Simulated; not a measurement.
# Simulated STM of In2S2, 2 layers, AA'

Wanted: filled- and empty-state images of In2S2, 2 layers, AA'.

Calculated with an electronic-structure code; plane-wave DFT, PBE-D3(BJ), built-in PAW, in the first sound run; inputs show where later runs differ.

## Step 1: Set-up

The cell holds 8 atoms: 4 S and 4 In. Its edges and angles: a = 3.900 Å, b = 3.900 Å, c = 57.025 Å, α = 90.0°, β = 90.0°, γ = 120.0°. Vacuum lies along c.

## Step 2: Relaxation

The starting cell is a guess, so the in-plane lattice and the atoms are relaxed first, with the slab cut off from its images along the normal.

Contents of input.yaml:

```yaml
crystal:
  lattice:
    - [3.9, 0.0, 0.0]
    - [-1.95, 3.3774990748, 0.0]
    - [0.0, 0.0, 57.0251121992]
  atoms:
    - { symbol: S, position: [0.3333333333, 0.6666666667, 0.3857949446] }
    - { symbol: In, position: [0.0, 0.0, 0.4048440618] }
    - { symbol: In, position: [0.0, 0.0, 0.454646682] }
    - { symbol: S, position: [0.3333333333, 0.6666666667, 0.4736957992] }
    - { symbol: S, position: [0.0, 0.0, 0.5263042008] }
    - { symbol: In, position: [0.3333333333, 0.6666666667, 0.545353318] }
    - { symbol: In, position: [0.3333333333, 0.6666666667, 0.5951559382] }
    - { symbol: S, position: [0.0, 0.0, 0.6142050554] }
  periodic: [true, true, false]
kpoints:
  mp_grid: { grid: [8, 8, 1] }
hamiltonian:
  xc: pbe
  dispersion: d3bj
scf:
  occupations: { method: fermi_dirac, width: 0.05 }
  convergence: { dr2_threshold: 1.0e-09 }
relax:
  f_tol: 0.015
  max_steps: 90
  cell: {}
output:
  write_potential: true
  write_density: true
  volumetric_format: npy
```

Launch:

```bash
$ dft run input.yaml --threads 4 --pin off --max-ram 6144MiB --backend cpu --events-out ev --progress --plain --runs-dir out
```

Numbers of over 12 decimals in the logs are rounded to 6 here.

What it wrote:

```text
Warning: relax.cell: scf.convergence.dr2_threshold = 1e-9 eV is looser than the 1.50899039986e-10 eV advised for a relaxation that steers and ends on the stress (1e-10 eV for each atom of the cell: 8, times the square of relax.cell.stress_2d_tol = 0.05 N/m over 23.0 Å (the atoms' height at the walk's start and 5 Å past either face), 2.172e-2 GPa, over a crystal's default 0.05). What an SCF threshold leaves in a stress goes as its square root, and in the free energy as the threshold itself, and one threshold admits the most on a small cell: [figures from the program's tests cut] Set scf.convergence.dr2_threshold to 1.50899039986e-10 eV or tighter. [rest of the remark cut]
Engine: dft, aarch64-unknown-linux-gnu
Pseudopotentials: kind: paw
Pseudopotential: S, paw, valence charge 6, recommended cutoff 420 eV (normal), S.paw
Pseudopotential: In, paw, valence charge 13, recommended cutoff 420 eV (normal), In.paw
Functional definition: PBE
  parameter kappa = 0.804
  parameter beta = 0.066725
  exchange = pbe_x(kappa = kappa, mu = beta*pi^2/3)
  correlation = pbe_c(beta = beta)
Crystal: 8 atoms, lattice volume = 751.149 Å³
Basis set: ecut = 420 eV, 14891 PW (Γ), exchange–correlation on 54×54×768 points (8 copies of the dense FFT grid, shifted against one another)
Bands: 46, of which v1, the nominal top of the filled ones, is band 38 counted from 1 (37 counted from 0)
Symmetry: 12 space group operations
Space group: P-3m1 (ITA 164), of the structure as read, at distance tolerance 9.1e-5 Å
k-points: 10 of 64
Non-local potential: S, projectors of the file, l = 0: 2, l = 1: 2, l = 2: 2
Non-local potential: In, projectors of the file, l = 0: 2, l = 1: 2, l = 2: 2, l = 3: 2
PAW form: soft (Blöchl's): semilocal exchange-correlation on the pseudo side does not see the compensation charge
PAW one-centre angular grid: S, 110 points (default); XC on 64 Gauss nodes
PAW one-centre angular grid: In, 590 points (default); XC on 64 Gauss nodes
Initial density: superposition of atomic densities (neutral atoms: chi_scale 0, normalization atom), corrected by the library's trained network
Initial wavefunctions: pseudopotential atomic-orbital guess
Functional: x = pbe(κ = 0.804, μ = 0.219515), c = pbe(β = 0.066725)
SCF iter   1: F=—  HF=-26005.661642 eV  |F-HF|=—  |Δ(HF+E_count)|=         —  Δρ=1.08e-3  dr2=3.19e-2  ethr=1.77e-3  ⟨swp⟩=13.1  Hψ=2890  notcnv=0
preconditioner: auto → Resta (q_TF=auto, 1.862 Å⁻¹)  ε∞=1.8  [insulator: Δε(μ)=1.119 eV  Ē_g=13.492 eV  σ=0.050 eV  W_gap=1.00  n_scr=38 (ndim 8)  ℏωp=11.8 eV  f_vac=0.708  D(μ)=0.00/eV (n_scr^D=0)  ε∞_Penn≈1.8  vacuum switching on, ρ_ref=1.3e-2 e/Å³]
SCF iter   2: F=—  HF=-26005.663654 eV  |F-HF|=—  |Δ(HF+E_count)|=   2.01e-3  Δρ=7.43e-4  dr2=4.87e-2  ethr=4.20e-5  ⟨swp⟩=3.7  Hψ=1138  notcnv=0  defer=33
SCF iter   3: F=—  HF=-26005.658790 eV  |F-HF|=—  |Δ(HF+E_count)|=   4.86e-3  Δρ=3.14e-4  dr2=5.03e-3  ethr=4.20e-5  ⟨swp⟩=2.9  Hψ=591  notcnv=0  defer=31
SCF iter   4: F=—  HF=-26005.658707 eV  |F-HF|=—  |Δ(HF+E_count)|=   8.36e-5  Δρ=1.52e-4  dr2=1.88e-4  ethr=6.62e-6  ⟨swp⟩=3.1  Hψ=744  notcnv=0  defer=31
SCF iter   5: F=—  HF=-26005.659129 eV  |F-HF|=—  |Δ(HF+E_count)|=   4.22e-4  Δρ=5.36e-5  dr2=2.03e-5  ethr=2.47e-7  ⟨swp⟩=3.0  Hψ=915  notcnv=0  defer=31
SCF iter   6: F=—  HF=-26005.659214 eV  |F-HF|=—  |Δ(HF+E_count)|=   8.44e-5  Δρ=1.29e-5  dr2=1.42e-6  ethr=2.67e-8  ⟨swp⟩=3.4  Hψ=991  notcnv=0  defer=31
SCF iter   7: F=—  HF=-26005.659377 eV  |F-HF|=—  |Δ(HF+E_count)|=   1.63e-4  Δρ=4.30e-6  dr2=1.07e-7  ethr=1.87e-9  ⟨swp⟩=3.4  Hψ=1124  notcnv=0  defer=31
SCF iter   8: F=—  HF=-26005.659377 eV  |F-HF|=—  |Δ(HF+E_count)|=   3.47e-7  Δρ=7.92e-7  dr2=9.96e-9  ethr=1.40e-10  ⟨swp⟩=3.1  Hψ=901  notcnv=0  defer=31
SCF iter   9: F=-26005.659377 eV  HF=-26005.659377 eV  |F-HF|=1.15e-9  |Δ(HF+E_count)|=   1.81e-8  Δρ=2.43e-7  dr2=6.13e-10  ethr=1.32e-12  ⟨swp⟩=9.4  Hψ=4204  notcnv=0
SCF 1 converged in 9 iterations: F = -26005.659377 eV  dr2 = 6.13e-10
  greatest PAW one-centre occupation: 0.982 electrons in one spin orbital (limit 2), on the In atom at site 5 (counted from 0), in its partial waves of l = 2
relax step   1: F+E_penalty+E_count = -26005.65937750 eV  Δ(F+E_penalty+E_count) = +0.000e0 eV  max|allowed force component| = 7.865e-1 eV/Å  Δτ_max = 0.0000 Å  P = +2.843 N/m  Ω = 751.149 Å³  fix = [c, alpha, beta]  reactions: c +0.000 N/m  (9 SCF iters, accepted)
Crystal: 8 atoms, lattice volume = 738.963 Å³
Basis set: ecut = 420 eV, 14531 PW (Γ), exchange–correlation on 54×54×768 points (8 copies of the dense FFT grid, shifted against one another)
Initial density: handed on by an earlier stage of this run
Initial wavefunctions: those handed on with the density
iter 1 solved again at ethr=1.66e-4 eV; its pass at ethr=3.10e-3 eV (dr2=1.26e-1 eV) is discarded
SCF iter   1: F=—  HF=-26005.706631 eV  |F-HF|=—  |Δ(HF+E_count)|=         —  Δρ=3.57e-3  dr2=1.26e-1  ethr=1.66e-4  ⟨swp⟩=2.4  Hψ=3250  notcnv=0
preconditioner: auto → Resta (q_TF=auto, 1.867 Å⁻¹)  ε∞=1.8  [insulator: Δε(μ)=1.481 eV  Ē_g=13.351 eV  σ=0.050 eV  W_gap=1.00  n_scr=32 (ndim 8)  ℏωp=11.9 eV  f_vac=0.710  D(μ)=0.00/eV (n_scr^D=0)  ε∞_Penn≈1.8  vacuum switching on, ρ_ref=1.3e-2 e/Å³]
SCF iter   2: F=—  HF=-26005.679263 eV  |F-HF|=—  |Δ(HF+E_count)|=   2.74e-2  Δρ=2.03e-3  dr2=3.18e-2  ethr=1.66e-4  ⟨swp⟩=3.9  Hψ=872  notcnv=0
SCF iter   3: F=—  HF=-26005.674584 eV  |F-HF|=—  |Δ(HF+E_count)|=   4.68e-3  Δρ=8.71e-4  dr2=1.12e-2  ethr=4.19e-5  ⟨swp⟩=3.1  Hψ=909  notcnv=0  defer=2
SCF iter   4: F=—  HF=-26005.673061 eV  |F-HF|=—  |Δ(HF+E_count)|=   1.52e-3  Δρ=2.07e-4  dr2=9.30e-4  ethr=1.47e-5  ⟨swp⟩=2.9  Hψ=931  notcnv=0  defer=4
SCF iter   5: F=—  HF=-26005.673095 eV  |F-HF|=—  |Δ(HF+E_count)|=   3.35e-5  Δρ=1.28e-4  dr2=8.98e-4  ethr=1.22e-6  ⟨swp⟩=3.0  Hψ=731  notcnv=0  defer=4
SCF iter   6: F=—  HF=-26005.673019 eV  |F-HF|=—  |Δ(HF+E_count)|=   7.63e-5  Δρ=3.87e-5  dr2=2.41e-5  ethr=1.18e-6  ⟨swp⟩=2.0  Hψ=525  notcnv=0  defer=4
SCF iter   7: F=—  HF=-26005.672971 eV  |F-HF|=—  |Δ(HF+E_count)|=   4.80e-5  Δρ=9.62e-6  dr2=7.86e-7  ethr=3.18e-8  ⟨swp⟩=3.0  Hψ=850  notcnv=0  defer=4
SCF iter   8: F=—  HF=-26005.673139 eV  |F-HF|=—  |Δ(HF+E_count)|=   1.69e-4  Δρ=3.20e-6  dr2=8.22e-8  ethr=1.03e-9  ⟨swp⟩=3.3  Hψ=1042  notcnv=0  defer=4
SCF iter   9: F=—  HF=-26005.673139 eV  |F-HF|=—  |Δ(HF+E_count)|=   4.69e-8  Δρ=7.31e-7  dr2=4.94e-9  ethr=1.08e-10  ⟨swp⟩=2.9  Hψ=976  notcnv=0  defer=4
[...]
SCF iter   5: F=—  HF=-26005.775798 eV  |F-HF|=—  |Δ(HF+E_count)|=   1.23e-4  Δρ=9.27e-5  dr2=1.04e-4  ethr=1.28e-6  ⟨swp⟩=3.1  Hψ=975  notcnv=0  defer=18
SCF iter   6: F=—  HF=-26005.775794 eV  |F-HF|=—  |Δ(HF+E_count)|=   3.63e-6  Δρ=4.50e-5  dr2=1.09e-5  ethr=1.36e-7  ⟨swp⟩=3.2  Hψ=920  notcnv=0  defer=18
SCF iter   7: F=—  HF=-26005.775751 eV  |F-HF|=—  |Δ(HF+E_count)|=   4.29e-5  Δρ=1.23e-5  dr2=2.48e-6  ethr=1.43e-8  ⟨swp⟩=3.0  Hψ=972  notcnv=0  defer=18
SCF iter   8: F=—  HF=-26005.775913 eV  |F-HF|=—  |Δ(HF+E_count)|=   1.62e-4  Δρ=4.33e-6  dr2=2.17e-7  ethr=3.27e-9  ⟨swp⟩=2.6  Hψ=810  notcnv=0  defer=18
SCF iter   9: F=—  HF=-26005.775914 eV  |F-HF|=—  |Δ(HF+E_count)|=   9.92e-8  Δρ=9.76e-7  dr2=1.08e-8  ethr=2.85e-10  ⟨swp⟩=2.9  Hψ=975  notcnv=0  defer=18
SCF iter  10: F=—  HF=-26005.775914 eV  |F-HF|=—  |Δ(HF+E_count)|=   1.86e-9  Δρ=3.05e-7  dr2=1.26e-9  ethr=1.42e-11  ⟨swp⟩=2.7  Hψ=1028  notcnv=0  defer=18
SCF iter  11: F=-26005.775914 eV  HF=-26005.775914 eV  |F-HF|=4.95e-10  |Δ(HF+E_count)|=  7.79e-10  Δρ=1.04e-7  dr2=4.14e-10  ethr=1.32e-12  ⟨swp⟩=10.5  Hψ=3536  notcnv=0
SCF 3 converged in 11 iterations: F = -26005.775914 eV  dr2 = 4.14e-10
relax step   3: F+E_penalty+E_count = -26005.77591360 eV  Δ(F+E_penalty+E_count) = -1.028e-1 eV  max|allowed force component| = 3.878e-2 eV/Å  Δτ_max = 0.1748 Å  P = -0.097 N/m  Ω = 744.321 Å³  energy of the carried Pulay correction = +4.026e-4 eV  fix = [c, alpha, beta]  reactions: c -0.000 N/m  (11 SCF iters, accepted)
[...]
relax step   4: F+E_penalty+E_count = -26005.77641289 eV  Δ(F+E_penalty+E_count) = -4.993e-4 eV  max|allowed force component| = 1.592e-2 eV/Å  Δτ_max = 0.0266 Å  P = -0.031 N/m  Ω = 742.959 Å³  energy of the carried Pulay correction = +4.833e-4 eV  fix = [c, alpha, beta]  reactions: c -0.000 N/m  (9 SCF iters, accepted)
[...]
relax step   5: F+E_penalty+E_count = -26005.77659245 eV  Δ(F+E_penalty+E_count) = -1.796e-4 eV  max|allowed force component| = 1.924e-3 eV/Å  Δτ_max = 0.0091 Å  P = +0.025 N/m  Ω = 742.293 Å³  energy of the carried Pulay correction = +5.229e-4 eV  fix = [c, alpha, beta]  reactions: c +0.000 N/m  (8 SCF iters, accepted)
Initial wavefunctions: pseudopotential atomic-orbital guess (no wavefunctions were taken with the density)
iter 1 solved again at ethr=2.50e-7 eV; its pass at ethr=3.10e-3 eV (dr2=1.90e-4 eV) is discarded
SCF iter   1: F=—  HF=-26005.775996 eV  |F-HF|=—  |Δ(HF+E_count)|=         —  Δρ=9.69e-6  dr2=1.21e-7  ethr=2.50e-7  ⟨swp⟩=5.3  Hψ=4736  notcnv=0
eigensolver tolerance schedule: the retry pair's looser diagonalisation over-reported the residual by 1568.15 of it (diagonalisation noise at 0.15 of the residual, at the tolerance the schedule requests for it); recorded, not acted on — ethr = c·dr2/N_el stays at c = 1.0e-1
preconditioner: auto → Resta (q_TF=auto, 1.866 Å⁻¹)  ε∞=1.8  [insulator: Δε(μ)=1.393 eV  Ē_g=13.373 eV  σ=0.050 eV  W_gap=1.00  n_scr=32 (ndim 8)  ℏωp=11.9 eV  f_vac=0.705  D(μ)=0.00/eV (n_scr^D=0)  ε∞_Penn≈1.8  vacuum switching on, ρ_ref=1.3e-2 e/Å³]
SCF iter   2: F=—  HF=-26005.776080 eV  |F-HF|=—  |Δ(HF+E_count)|=   8.46e-5  Δρ=4.64e-6  dr2=2.59e-8  ethr=1.60e-10  ⟨swp⟩=4.4  Hψ=1579  notcnv=0
SCF iter   3: F=—  HF=-26005.776080 eV  |F-HF|=—  |Δ(HF+E_count)|=   3.52e-8  Δρ=8.42e-7  dr2=8.32e-9  ethr=3.41e-11  ⟨swp⟩=2.1  Hψ=841  notcnv=0
SCF iter   4: F=—  HF=-26005.776080 eV  |F-HF|=—  |Δ(HF+E_count)|=  7.35e-10  Δρ=4.70e-7  dr2=1.18e-8  ethr=1.09e-11  ⟨swp⟩=3.3  Hψ=998  notcnv=0
SCF iter   5: F=-26005.776080 eV  HF=-26005.776080 eV  |F-HF|=5.60e-10  |Δ(HF+E_count)|=  9.82e-10  Δρ=1.90e-7  dr2=7.16e-10  ethr=1.32e-12  ⟨swp⟩=14.1  Hψ=4029  notcnv=0
SCF 6 converged in 5 iterations: F = -26005.776080 eV  dr2 = 7.16e-10
relax step   6: F+E_penalty+E_count = -26005.77608041 eV  Δ(F+E_penalty+E_count) = +5.120e-4 eV  max|allowed force component| = 1.867e-3 eV/Å  Δτ_max = 0.0000 Å  P = +0.023 N/m  Ω = 742.293 Å³  fix = [c, alpha, beta]  reactions: c +0.000 N/m  stress off target by 2.28e-2 N/m on what of the cell is left free  SCF on the basis re-selected at this cell (its energy is not comparable with the rows above)  (5 SCF iters)
basis re-selected at this cell: Δ(F+E_penalty+E_count) = +5.120e-4 eV, ΔP = -0.002 N/m vs the last step (what re-selecting the basis moved, of the pressure what is left beyond the Pulay correction that the steps carried, after the strain that the cell walked since its last selection, with what the two solves' SCF thresholds leave and, on support functions, any second-order correction that the steps lacked; it is no m [...]
SCF converged after 5 iterations
Free energy (F): -26005.776080 eV
Harris-Foulkes:  -26005.776080 eV  (|F-HF|=5.60e-10)
Internal energy: -26005.776080 eV  (E = F + TS)
E sigma→0 (E₀):  -26005.776080 eV
Entropy (-TS):   -0.000000 eV (-0.000 meV/atom)
Fermi energy:    -5.378609 eV
--- Per-component energies (eV) ---
  E_band       = -1194.545298
  E_kinetic    = 1396.580036
  E_local      = -370762.558144  (includes V_loc(G=0)·N_el)
  E_nonlocal   = 1584.749623
  E_hartree    = 184284.002740
  E_xc         = -1247.269985
  E_vxc        = -743.811315  (∫ρ·V_xc dr)
  E_paw        = -19023.703833  (= ΣΔE_a)
  E_vpaw       = -1237.513237  (= ΣTr[D̂ρ^β])
  E_aug_tail   = 0.000111  (compensation charges beyond the density's cutoff)
  E_ewald      = 177764.374154
  E_disp       = -1.950783  (pairwise vdW)
  E_smearing   = -0.000000  (= −TS)
  E_closure    = 0.000000  (closes the sum)
  Σ components = -26005.776080   (vs F -26005.776080, Δ=0.00e0)
--- Forces (eV/Å), atoms counted from 1 ---
  atom   1  S      0.00000000     0.00000000    -0.00178242
  atom   2  In     0.00000000    -0.00000000    -0.00186728
  atom   3  In     0.00000000    -0.00000000     0.00020688
  atom   4  S      0.00000000     0.00000000     0.00088395
  atom   5  S      0.00000000    -0.00000000    -0.00088395
  atom   6  In     0.00000000     0.00000000    -0.00020688
  atom   7  In    -0.00000000     0.00000000     0.00186728
  atom   8  S      0.00000000    -0.00000000     0.00178242
  max |Σ_I F_I| component: 4.63e-18 eV/Å
--- 2D stress c σ (N/m, compression-positive) ---
        0.022827       0.000000      -0.000000
        0.000000       0.022827      -0.000000
       -0.000000      -0.000000       0.000000
  P = ½ c Tr σ = 0.0228 N/m
--- Band table (eV; the first three rows and the last of 10) ---
  k-point 0: bands = [... 34 lower, -7.0536, -7.0536, -6.8189, -6.1571, -4.7313, -4.1812, -3.1684, -3.0841, ... 4 higher]
  k-point 1: bands = [... 34 lower, -7.2510, -7.1967, -6.6039, -6.1247, -4.0807, -3.7512, -2.5669, -2.4628, ... 4 higher]
  k-point 2: bands = [... 34 lower, -7.5974, -7.5199, -6.5223, -6.3492, -3.4522, -3.3999, -3.2026, -2.9838, ... 4 higher]
  k-point 9: bands = [... 34 lower, -7.8960, -7.8382, -7.2935, -7.1135, -3.7329, -3.5479, -3.0242, -2.8716, ... 4 higher]
  the weakly bound empty levels are not read free of the cell's end (no_gap_told)
--- Relaxed structure (5 steps of the walk, 5 accepted, 1 SCFs on fresh bases) ---
  F+E_penalty+E_count = -26005.77608041 eV   max|allowed force component| = 1.867e-3 eV/Å   (the final SCF, on the basis selected at the relaxed cell)
  cell:  # Å, volume = 742.2926 Å³
    - [3.876941, 0, 0]
    - [-1.938470, 3.357529, 0]
    - [0, 0, 57.0251121992]
  atoms:
    - { symbol: S, position: [0.333333, 0.666667, 0.383536] }
    - { symbol: In, position: [9.25185853962003e-18, -5.08852219630634e-17, 0.404441] }
    - { symbol: In, position: [9.25185853962003e-18, -5.08852219630634e-17, 0.453497] }
    - { symbol: S, position: [0.333333, 0.666667, 0.474272] }
    - { symbol: S, position: [9.25185853962003e-18, -5.08852219630634e-17, 0.525728] }
    - { symbol: In, position: [0.333333, 0.666667, 0.546503] }
    - { symbol: In, position: [0.333333, 0.666667, 0.595559] }
    - { symbol: S, position: [9.25185853962003e-18, -5.08852219630634e-17, 0.616464] }
```

It took 45 s on 4 threads of Arm Neoverse V1, shared host; peak memory 1.4 GiB; 2.9 min of CPU time.

Relaxation path:

```csv
step,energy less that of the first step (eV),largest force component (eV/Å),volume (Å³)
1,0.0000,0.7865,751.15
2,-0.0138,0.9666,738.96
3,-0.1165,0.0388,744.32
4,-0.1170,0.0159,742.96
5,-0.1172,0.0019,742.29
6*,-0.1167,0.0019,742.29
```

Relaxation steps marked * repeat the geometry before them on a plane-wave basis chosen anew for their cell, so energy and pressure can jump there.

Forces are held to the 12 operations that the run works with; a distortion that breaks them can't arise in this run.

```csv
cell as run,before,after,change
a (Å),3.900,3.877,-0.6 %
b (Å),3.900,3.877,-0.6 %
```

The atoms that moved most (Å, along periodic axes as changes of fractional coordinates times the final cell, across vacuum about the mean position):

```csv
atom,dx,dy,dz,length
S8,0.000,0.000,0.129,0.129
S1,0.000,0.000,-0.129,0.129
In6,0.000,0.000,0.066,0.066
In3,0.000,0.000,-0.066,0.066
S5,0.000,0.000,-0.033,0.033
S4,0.000,0.000,0.033,0.033
In2,0.000,0.000,-0.023,0.023
In7,0.000,0.000,0.023,0.023
```

The relaxed structure:

```cif
data_structure
_symmetry_space_group_name_H-M 'P 1'
_symmetry_Int_Tables_number 1
_cell_length_a 3.8769
_cell_length_b 3.8769
_cell_length_c 57.0251
_cell_angle_alpha 90.000
_cell_angle_beta 90.000
_cell_angle_gamma 120.000
_cell_volume 742.29
loop_
_atom_site_label
_atom_site_type_symbol
_atom_site_fract_x
_atom_site_fract_y
_atom_site_fract_z
_atom_site_occupancy
S1 S 0.33333 0.66667 0.38354 1
In2 In 0.00000 0.00000 0.40444 1
In3 In 0.00000 0.00000 0.45350 1
S4 S 0.33333 0.66667 0.47427 1
S5 S 0.00000 0.00000 0.52573 1
In6 In 0.33333 0.66667 0.54650 1
In7 In 0.33333 0.66667 0.59556 1
S8 S 0.00000 0.00000 0.61646 1
```

The lattice constant a goes from 3.900 to 3.877 Å.

(Part 1 of 4 ends here.)

[Logs are printed without paths, hosts, clocks, repeated set-up lines and the standing remarks that a program may print on its own settings, such as how far it seeks lower states.]

[Hosts, paths, dates, database ids (printed as entryN), source tags and the programs' standing remarks are cut or masked in the printed files.]
